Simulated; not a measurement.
# Simulated STM of H-GaN-H chair, 3 layers, AA, part 2 of 3

Aim: Tersoff-Hamann images and vacuum spectra of H-GaN-H chair, 3 layers, AA.

Plane-wave DFT, PBE-D4, built-in PAW (the session's first sound run).

So far. Step 2 (Relaxing the slab): The lattice constant a goes from 3.184 to 3.198 Å.

**3. Band densities for the images**

This step: plane-wave DFT, PBE-D4, built-in PAW; Tersoff-Hamann images.

In the Tersoff-Hamann model the current follows the density of the states between the Fermi level and the bias, at the tip's place. That density is a faint tail, so the mesh is dense, empty bands are added and converged tightly, and narrow windows give the spectrum.

The cell differs from the one that the last finished run ended in (c 59.380 → 29.705 Å).

input.yaml

```yaml
crystal:
  lattice:
    - [3.1975748965, 0.0, 0.0]
    - [-1.5987874482, 2.7691810909, 0.0]
    - [0.0, 0.0, 29.7046978583]
  atoms:
    - { symbol: H, position: [0.6666666667, 0.3333333333, 0.2861500238] }
    - { symbol: "N", position: [0.6666666667, 0.3333333333, 0.3206501294] }
    - { symbol: Ga, position: [0.3333333333, 0.6666666667, 0.3441930107] }
    - { symbol: H, position: [0.3333333333, 0.6666666667, 0.396534976] }
    - { symbol: H, position: [0.6666666667, 0.3333333333, 0.4448721736] }
    - { symbol: "N", position: [0.6666666667, 0.3333333333, 0.4793280895] }
    - { symbol: Ga, position: [0.3333333333, 0.6666666667, 0.5026099892] }
    - { symbol: H, position: [0.3333333333, 0.6666666667, 0.5549248596] }
    - { symbol: H, position: [0.6666666667, 0.3333333333, 0.6031433439] }
    - { symbol: "N", position: [0.6666666667, 0.3333333333, 0.6376038914] }
    - { symbol: Ga, position: [0.3333333333, 0.6666666667, 0.6617747148] }
    - { symbol: H, position: [0.3333333333, 0.6666666667, 0.7138499762] }
kpoints:
  mp_grid: { grid: [24, 24, 1] }
hamiltonian:
  xc: pbe
  dispersion: d4
scf:
  occupations: { method: fermi_dirac, width: 0.05 }
  convergence: { dr2_threshold: 1.0e-09 }
  n_extra_bands: 20
efield:
  axis: 3
  dipole_correction: true
  ramp_position: 0.97
  ramp_width: 0.06
output:
  band_densities:
    - { e_range: [-1.2, 0] }
    - { e_range: [-2.0, 0] }
    - { e_range: [-2.8, 0] }
    - { e_range: [0, 1.2] }
    - { e_range: [0, 2.0] }
    - { e_range: [0, 2.8] }
    - { e_range: [-3.0, -2.8] }
    - { e_range: [-2.8, -2.6] }
    - { e_range: [-2.6, -2.4] }
    - { e_range: [-2.4, -2.2] }
    - { e_range: [-2.2, -2.0] }
    - { e_range: [-2.0, -1.8] }
    - { e_range: [-1.8, -1.6] }
    - { e_range: [-1.6, -1.4] }
    - { e_range: [-1.4, -1.2] }
    - { e_range: [-1.2, -1.0] }
    - { e_range: [-1.0, -0.8] }
    - { e_range: [-0.8, -0.6] }
    - { e_range: [-0.6, -0.4] }
    - { e_range: [-0.4, -0.2] }
    - { e_range: [-0.2, 0.0] }
    - { e_range: [0.0, 0.2] }
    - { e_range: [0.2, 0.4] }
    - { e_range: [0.4, 0.6] }
    - { e_range: [0.6, 0.8] }
    - { e_range: [0.8, 1.0] }
    - { e_range: [1.0, 1.2] }
    - { e_range: [1.2, 1.4] }
    - { e_range: [1.4, 1.6] }
    - { e_range: [1.6, 1.8] }
    - { e_range: [1.8, 2.0] }
    - { e_range: [2.0, 2.2] }
    - { e_range: [2.2, 2.4] }
    - { e_range: [2.4, 2.6] }
    - { e_range: [2.6, 2.8] }
    - { e_range: [2.8, 3.0] }
  band_residual_tolerance: 0.0001
  dos: { projected: true, e_range: [-5, 4] }
  write_potential: true
  write_density: true
  volumetric_format: npy
basis:
  ecutwfc: "600 eV"
```

Run with:

```console
$ dft run input.yaml --threads 4 --pin off --max-ram 6144MiB --backend cpu --events-out ev --progress --plain --runs-dir out
```

Numbers of over 12 decimals in the logs are rounded to 6 here.

What it wrote:

```text
[...]
Crystal: 12 atoms, lattice volume = 263.025 Å³
Basis set: ecut = 600 eV, 8783 PW (Γ)
Bands: 50, of which v1, the nominal top of the filled ones, is band 30 counted from 1 (29 counted from 0)
Symmetry: 6 space group operations
[...]
k-points: 61 of 576 (time reversal used)
[...]
SCF iter   1: F=—  HF=-12600.658055 eV  |F-HF|=—  |Δ(HF+E_count)|=         —  Δρ=2.45e-3  dr2=3.49e-1  ethr=1.77e-3  p=-0.188 e·Å  D=-1.29e-1 V/Å  ΔV_dip=3.84 eV  dr2_dipole=2.60e-1  V_vac-E_F(+/−)=6.24/2.40 eV  ⟨swp⟩=6.2  Hψ=14520  notcnv=0  defer=402
efield: sawtooth ramp at fractional position 0.9700 (set: `efield.ramp_position`, or a place that a band, a saddle search or an elastic batch's reference lends), width 0.0600; the density the first Hamiltonian is built on has a dipole p = -0.188 e·Å; the dipole correction subtracts the counter field D = -1.29e-1 V/Å, which shifts the + side's vacuum level by +3.84 eV against the − side's; the planar-averaged density in the ramp window peaks in size at 1.1e-5 e/Å³
[...]
SCF iter   2: F=—  HF=-12601.569711 eV  |F-HF|=—  |Δ(HF+E_count)|=   9.12e-1  Δρ=2.50e-2  dr2=6.28e1  ethr=5.81e-4  p=-0.432 e·Å  D=-2.97e-1 V/Å  ΔV_dip=8.84 eV  dr2_dipole=5.65e1  V_vac-E_F(+/−)=8.12/-0.72 eV  ⟨swp⟩=2.7  Hψ=4131  notcnv=0  defer=877  recentre
[...]
SCF iter  19: F=-12600.559755 eV  HF=-12600.559755 eV  |F-HF|=6.55e-11  |Δ(HF+E_count)|=   1.73e-9  Δρ=3.53e-7  dr2=3.92e-10  ethr=1.67e-12  p=-0.286 e·Å  D=-1.96e-1 V/Å  ΔV_dip=5.84 eV  dr2_dipole=5.87e-11  V_vac-E_F(+/−)=7.58/1.74 eV  ⟨swp⟩=19.5  Hψ=21463  notcnv=0
SCF 1 converged in 19 iterations: F = -12600.559755 eV  dr2 = 3.92e-10
[...]
SCF converged after 19 iterations
Free energy (F): -12600.559755 eV
[...]
Internal energy: -12600.553698 eV  (E = F + TS)
E sigma→0 (E₀):  -12600.556727 eV
Entropy (-TS):   -0.006057 eV (-0.505 meV/atom)
Fermi energy:    -0.136606 eV
Dipole field:    D = -0.196454 V/Å  (p = -0.285560 e·Å, saw-weighted, corrected)
Work function:   Φ+ = 7.5759 eV   Φ− = 1.7401 eV
Levels:          The Fermi level and band energies are counted from a zero that moves with the ramp; work functions are not
[...]
--- Band table (eV; the first three rows and the last of 61) ---
  k-point 0: bands = [... 26 lower, -1.8348, -1.6015, -0.3812, -0.0683, -0.0683, 1.0124, 1.9902, 2.3814, ... 16 higher]
  k-point 1: bands = [... 26 lower, -1.8597, -1.5901, -0.3112, -0.1807, -0.0925, 1.0752, 2.0358, 2.4781, ... 16 higher]
  k-point 2: bands = [... 26 lower, -1.9319, -1.5737, -0.4799, -0.1624, -0.1327, 1.2526, 2.1621, 2.7379, ... 16 higher]
  k-point 60: bands = [... 26 lower, -4.4089, -3.3333, -2.5628, -0.5457, 2.7463, 3.5674, 4.6169, 4.7779, ... 16 higher]
--- Band densities, each state counted as filled ---
  window                                       electrons  max residual (eV)  cut levels
  e_range: [-1.2, 0]                            2.947917             4.4e-6           0
  e_range: [-2, 0]                              4.041667             4.4e-6           0
  e_range: [-2.8, 0]                            6.767361             4.8e-6           0
  e_range: [0, 1.2]                             0.510417             3.3e-5           0
  e_range: [0, 2]                               1.458333             4.2e-5           0
  e_range: [0, 2.8]                             2.715278             4.2e-5           0
  e_range: [-3, -2.8]                           0.364583             3.8e-6           0
  e_range: [-2.8, -2.6]                         0.697917             4.7e-6           0
  e_range: [-2.6, -2.4]                         1.277778             4.8e-6           0
  e_range: [-2.4, -2.2]                         0.312500             4.0e-6           0
  e_range: [-2.2, -2]                           0.437500             3.5e-6           0
  e_range: [-2, -1.8]                           0.229167             3.4e-6           0
  e_range: [-1.8, -1.6]                         0.277778             4.4e-6           0
  e_range: [-1.6, -1.4]                         0.399306             4.0e-6           0
  e_range: [-1.4, -1.2]                         0.187500             2.6e-6           0
  e_range: [-1.2, -1]                           0.656250             2.9e-6           0
  e_range: [-1, -0.8]                           0.541667             3.0e-6           0
  e_range: [-0.8, -0.6]                         0.739583             3.0e-6           0
  e_range: [-0.6, -0.4]                         0.673611             4.4e-6           0
  e_range: [-0.4, -0.2]                         0.170139             2.7e-6           0
  e_range: [-0.2, 0]                            0.166667             1.9e-6           0
  e_range: [0, 0.2]                             0.090278             3.8e-6           0
  e_range: [0.2, 0.4]                           0.083333             4.7e-6           0
  e_range: [0.4, 0.6]                           0.020833             2.5e-5           0
  e_range: [0.6, 0.8]                           0.104167             3.3e-5           0
  e_range: [0.8, 1]                             0.104167             2.6e-5           0
  e_range: [1, 1.2]                             0.107639             1.9e-5           0
  e_range: [1.2, 1.4]                           0.125000             2.3e-5           0
  e_range: [1.4, 1.6]                           0.218750             2.5e-5           0
  e_range: [1.6, 1.8]                           0.333333             1.4e-5           0
  e_range: [1.8, 2]                             0.270833             4.2e-5           0
  e_range: [2, 2.2]                             0.315972             1.9e-5           0
  e_range: [2.2, 2.4]                           0.229167             3.0e-5           0
  e_range: [2.4, 2.6]                           0.295139             4.1e-5           0
  e_range: [2.6, 2.8]                           0.416667             4.1e-5           0
  e_range: [2.8, 3]                             0.277778             3.5e-5           0
```

It took 70 s on 4 threads of Arm Neoverse V1, shared host; peak memory 1.8 GiB; 4.6 min of CPU time.

Numbers from this step:

- energy at zero smearing: -12600.5567 eV
- work function, upper face: 7.576 eV
- work function, lower face: 1.740 eV
- dipole along the normal: -0.2856 e·Å
- decay constant at -1.2 V: 1.636 Å⁻¹
- decay constant at -2 V: 1.618 Å⁻¹
- decay constant at -2.8 V: 1.619 Å⁻¹
- step between the vacuum levels: 5.836 eV

Tip height over the top atom over a1 and a2. Constant current at the density 1.434e-05 e/Å^3, sample bias -1.2 V.

Ten even steps from '_' (2.89 Å) to '@' (3.13 Å):
```
______..::::--====++++**********++++====--::::..______
____..::::--==++++****########****++++==--::::..______
__..::::--==++****##############****++==--::::..______
..::::--==++**####%%%%%%%%%%%%####**++==--::::..______
::::--==++**####%%%%%%@@%%%%%%####**++==--::::........
::--==++**####%%%%@@@@@@@@%%%%####**++==--::..........
--==++**####%%@@@@@@@@@@@@@@%%####**++==--::........::
--==++**##%%%%@@@@@@@@@@@@%%%%##**++==--::::......::::
==++**##%%%%@@@@@@@@@@@@@@%%%%##**++==--::::....::::--
==++**##%%%%@@@@@@@@@@@@%%%%##**++==--::::......::::--
++**####%%@@@@@@@@@@@@@@%%####**++==--::........::--==
++**####%%%%@@@@@@@@%%%%####**++==--::..........::--==
++**####%%%%%%@@%%%%%%####**++==--::............::--==
++**####%%%%%%%%%%%%####**++==--::::..______..::::--==
++****##############****++==--::::..________..::::--==
++++****########****++++==--::::..__________..::::--==
==++++**********++++====--::::..____________..::::--==
====++++++++++++====----::....______________....::----
--==============----::::....________________....::::--
----------------::::::......______________......::::::
::::::::::::::::::::........____________........::::::
::::::::::::..........................................
............................::::::::..................
__________........::::::::::::::::::::::::::........__
__________......::::::----------------::::::......____
__________....::::----==============----::::....______
________..::::----====++++++++++++====----::::..______
```
Columns: a1 from 0 to 0.963; rows upwards: a2 from 0 to 0.963.

Tip height over the top atom over a1 and a2. Constant current at the density 1.054e-07 e/Å^3, sample bias -1.2 V.

Values in Å, 12 rows by 16 columns, each cell a mean:
```
4.466 4.472 4.482 4.494 4.505 4.515 4.522 4.525 4.524 4.520 4.511 4.500 4.489 4.477 4.469 4.465
4.475 4.486 4.499 4.514 4.526 4.535 4.542 4.542 4.538 4.529 4.517 4.503 4.489 4.477 4.470 4.469
4.488 4.502 4.517 4.533 4.545 4.552 4.555 4.552 4.544 4.532 4.517 4.501 4.487 4.477 4.473 4.477
4.500 4.516 4.531 4.546 4.556 4.561 4.560 4.553 4.542 4.527 4.510 4.495 4.482 4.476 4.477 4.485
4.510 4.526 4.540 4.552 4.558 4.559 4.554 4.544 4.530 4.514 4.498 4.485 4.476 4.475 4.482 4.493
4.514 4.528 4.540 4.547 4.550 4.547 4.540 4.527 4.513 4.498 4.483 4.474 4.470 4.475 4.484 4.498
4.512 4.523 4.531 4.535 4.534 4.529 4.519 4.507 4.494 4.481 4.471 4.467 4.467 4.474 4.485 4.498
4.505 4.512 4.516 4.517 4.514 4.508 4.498 4.487 4.477 4.469 4.464 4.463 4.466 4.474 4.484 4.494
4.492 4.496 4.497 4.496 4.492 4.487 4.481 4.474 4.469 4.466 4.464 4.465 4.469 4.474 4.481 4.487
4.479 4.480 4.480 4.479 4.478 4.477 4.475 4.474 4.473 4.472 4.472 4.472 4.473 4.475 4.476 4.478
4.469 4.469 4.470 4.473 4.475 4.479 4.482 4.485 4.486 4.486 4.485 4.483 4.479 4.476 4.473 4.470
4.464 4.466 4.470 4.478 4.485 4.493 4.500 4.504 4.505 4.503 4.499 4.493 4.485 4.476 4.470 4.466
```
Columns: a1 from 0 to 0.963; rows upwards: a2 from 0 to 0.963.

Tip height over the top atom over a1 and a2. Constant current at the density 1.379e-07 e/Å^3, sample bias -2.8 V.

Ten even steps from '_' (4.469 Å) to '@' (4.551 Å):
```
______....::::--====++++++++++++++====--::::....______
____....::----==++++************++++==----::....______
__....::--====++****##########****++====--::....______
....::--====++**####%%%%%%%%####**++====--::....______
..::--====++**##%%%%%%%%%%%%%%##**++====--::....____..
::::--==++**##%%%%@@@@@@@@%%%%##**++==--::::..........
::--==++**##%%%%@@@@@@@@@@%%%%##**++==--::::........::
--==++**##%%%%@@@@@@@@@@@@%%%%##**++==--::..........::
--==++**##%%@@@@@@@@@@@@@@%%##**++==--::::........::::
==++**##%%%%@@@@@@@@@@@@%%%%##**++==--::..........::--
==++**##%%%%@@@@@@@@@@%%%%##**++==--::............::--
==++**##%%%%@@@@@@@@%%%%##**++==--::::....__....::::--
==++**##%%%%%%%%%%%%%%##**++==----::....____....::----
==++**####%%%%%%%%####**++====--::....______....::--==
==++****##########****++==----::....________....::----
==++++************++++==----::....__________....::----
====++++++++++++++====--::::....____________....::::--
--================----::::....______________....::::--
------======------::::......________________......::::
::::--------::::::::......__________________......::::
::::::::::::::::........____________________........::
......................................................
......................................................
____________............::::::::::::::............____
____________......::::::::--------::::::::......______
__________....::::::--------==--------::::::....______
________....::::----================----::::....______
```
Columns: a1 from 0 to 0.963; rows upwards: a2 from 0 to 0.963.

Tip height over the top atom over a1 and a2. Constant current at the density 1.372e-07 e/Å^3, sample bias -2 V.

Ten even steps from '0' (4.469 Å) to '9' (4.551 Å):
```
000112234455555554432211000
001123345566666655433211000
011234456677777665443211000
112344567788887765443211000
123445678888888765443211001
223456788999988765432211111
234567889999988765432211112
345678899999988765432111112
345678999999987654322111122
456788999999887654321111123
456788999998876543211111123
456788999988765432211011223
456788888887654332110011233
456778888776544321100011234
456677777665433211000011233
455666666554332110000011233
445555555443221100000011223
344444444332211000000011223
333444333221110000000011122
223333222211100000000011122
222222221111000000000011112
111111111111111111111111111
111111111111111111111111111
000000111111222222211111100
000000111222233332222111000
000001122233334333322211000
000011223344444444332211000
```
Columns: a1 from 0 to 0.963; rows upwards: a2 from 0 to 0.963.

Density over a1 and a2. Constant height 4.5 Å over the top atom, sample bias -1.2 V.

Ten even steps from '_' (0.93 × 1e-7 e/Å³) to '@' (1.30 × 1e-7 e/Å³):
```
________....::----====++++++++++====----::....________
______..::::--====++++++****++++++====--::::..________
____..::::--==++++******##******++++==--::::..________
__..::::--==++****############****++==--::::..________
....::--==++****##%%%%%%%%%%##****++==--::....________
..::--==++**####%%%%@@@@%%%%####**++==--::....______..
::--==++****##%%@@@@@@@@@@%%##****++==--::............
::--==++**##%%@@@@@@@@@@@@%%##**++==--::::..........::
--==++**##%%%%@@@@@@@@@@%%%%##**++==--::............::
--==++**##%%@@@@@@@@@@@@%%##**++==--::::..........::::
==++++**##%%@@@@@@@@@@%%##**++++==--::....____....::--
==++**####%%%%@@@@%%%%####**++==--::....______....::--
==++****##%%%%%%%%%%##****++==--::....________....::--
==++++**############**++++==--::....__________....::--
==++++******##******++++==--::....____________....::--
====++++********++++====--::....______________....::--
--====++++++++++====----::....________________....::--
----============----::::....__________________....::::
::--------------::::::....____________________....::::
::::::::::::::::::......______________________......::
....::::::............________________________........
......................______________________..........
______________....................................____
______________..................................______
______________......::::::::::::::::::::......________
____________....::::::--------------::::::....________
__________....::::----============----::::....________
```
Columns: a1 from 0 to 0.963; rows upwards: a2 from 0 to 0.963.

(Part 2 of 3 ends here.)

[Logs are printed without paths, hosts, clocks, repeated set-up lines and the standing remarks that a program may print on its own settings, such as how far it seeks lower states.]

[Hosts, paths, dates, database ids (printed as entryN), source tags and the programs' standing remarks are cut or masked in the printed files.]
